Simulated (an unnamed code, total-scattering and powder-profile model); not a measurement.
# Local structure from G(r)

The sample is crystalline CuMoN2. G(r) = 4πr[ρ(r) − ρ₀] is calculated in real space: each pair gives a Gaussian of variance (Ui + Uj)(1 − δ₂/r² + Qbroad²r²) and weight bi bj/⟨b⟩², damped by exp(−(Qdamp r)²/2) and cut at Qmax. Settings: neutron weights, Uiso Mo 0.0099, Cu 0.0128, N 0.0188 Å², Qmax 35 Å⁻¹, Qdamp 0.017 Å⁻¹, Qbroad 0.017 Å⁻¹, δ₂ 2.5 Å², r up to 20.0 Å.

r (Å), G (Å⁻²) and a bar:
```
     0.90      -1.12 #######
     1.20      -1.50 ######
     1.35      -1.68 #####
     1.65      -2.05 ####
     1.80      -1.90 #####
     2.10       5.53 ##############################
     2.25       0.32 ############
     2.55      -1.81 #####
     2.85       3.35 #######################
     3.00       2.48 ####################
     3.30      -2.52 ###
     3.45      -1.98 ####
     3.75       0.51 #############
     4.05       0.64 #############
     4.20      -0.11 ###########
     4.50       1.64 #################
     4.65       0.86 ##############
     4.95      -2.35 ###
     5.10      -2.23 ####
     5.40      -0.31 ##########
     5.70       1.18 ###############
     5.85       2.04 ##################
     6.15       2.35 ###################
     6.30       1.80 #################
     6.60      -2.01 ####
     6.75      -3.29 
     7.05      -2.23 ####
     7.35      -0.46 ##########
     7.50       1.17 ###############
     7.80       3.22 ######################
     7.95       2.73 ####################
     8.25      -0.60 #########
     8.55      -2.32 ###
     8.70      -1.54 ######
     9.00       0.90 ##############
     9.15       0.17 ############
     9.45      -0.25 ##########
     9.60       0.05 ###########
     9.90       0.72 ##############
    10.20       0.03 ###########
    10.35      -0.43 ##########
    10.65      -0.55 #########
    10.80      -0.06 ###########
    11.10      -1.34 #######
    11.40       2.25 ###################
    11.55       1.94 ##################
    11.85       0.73 ##############
    12.00       0.43 #############
    12.30      -2.02 ####
    12.45      -2.38 ###
    12.75      -1.89 #####
    13.05       0.49 #############
    13.20       2.29 ###################
    13.50       4.19 #########################
    13.65       1.48 ################
    13.95      -1.84 #####
    14.10      -1.79 #####
    14.40      -2.17 ####
    14.70      -0.65 #########
    14.85      -0.38 ##########
    15.15       3.10 ######################
    15.30       3.72 ########################
    15.60      -1.04 ########
    15.90      -0.96 ########
    16.05      -0.46 ##########
    16.35      -1.44 ######
    16.50      -1.06 ########
    16.80       0.73 ##############
    16.95       1.76 #################
    17.25       1.98 ##################
```

Q: Which pairs make the first peaks, at what distances and how many?

| maximum (Å) | G (Å⁻²) | heaviest pairs near it |
| --- | --- | --- |
| 2.09 | 5.6 | Mo–N 2.094 Å, 6 per Mo on average; Cu–N 2.077 Å, 4 per Cu on average |
| 2.90 | 3.6 | N–N 2.861 to 3.012 Å, 7 per N on average; Cu–N 2.777 Å, 2 per Cu on average; Cu–Cu 2.861 to 2.956 Å, 6 per Cu on average |
| 3.94 | 1.0 | N–N 3.857 to 3.913 Å, 6 per N on average; Cu–N 3.987 Å, 4 per Cu on average; Mo–Cu 4.006 Å, 4 per Mo on average |

Weights bi bj/⟨b⟩² an atom pair: Mo–Mo 0.66, Mo–Cu 0.75, Mo–N 0.91, Cu–Cu 0.87, Cu–N 1.05, N–N 1.28.

Further pairs under 3.3 Å, not among the heaviest above: N–N 2.477 Å, 1 per N; Mo–Mo 2.861 Å, 2 per Mo; Cu–N 3.195 Å, 2 per Cu.

Some elements scatter nearly alike (Mo and Cu; Cu and N), so their split among the neighbours comes from the model, not from G(r).

Below the shortest distance G follows −4πρ₀r with ρ₀ = 0.0992 Å⁻³, a slope of -1.246 Å⁻³. The cut at Qmax adds ripples of period 2π/Qmax = 0.18 Å.

The structure:

Space group Cmcm (no. 63), a = 2.8611 Å, b = 5.1735 Å, c = 10.8992 Å.

```
site  atom  x       y       z
  4c    Mo  0  0.1277     1/4
  4a    Cu  0       0       0
  8f     N  0  0.4533  0.3636
```

A made-up structure: cell and coordinates come from a PBE relaxation of a made-up starting structure.

The run (unnamed code, cell relaxation, PBE, spin-polarised, CuMoN2, 8 atoms, k-mesh 10×10×3, cutoff 420 eV) took 96 s on 4 threads of Arm Neoverse V1, shared host.

[Logs are printed without paths, hosts, clocks, repeated set-up lines and the standing remarks that a program may print on its own settings, such as how far it seeks lower states.]

[A formula made up here can match a known compound.]
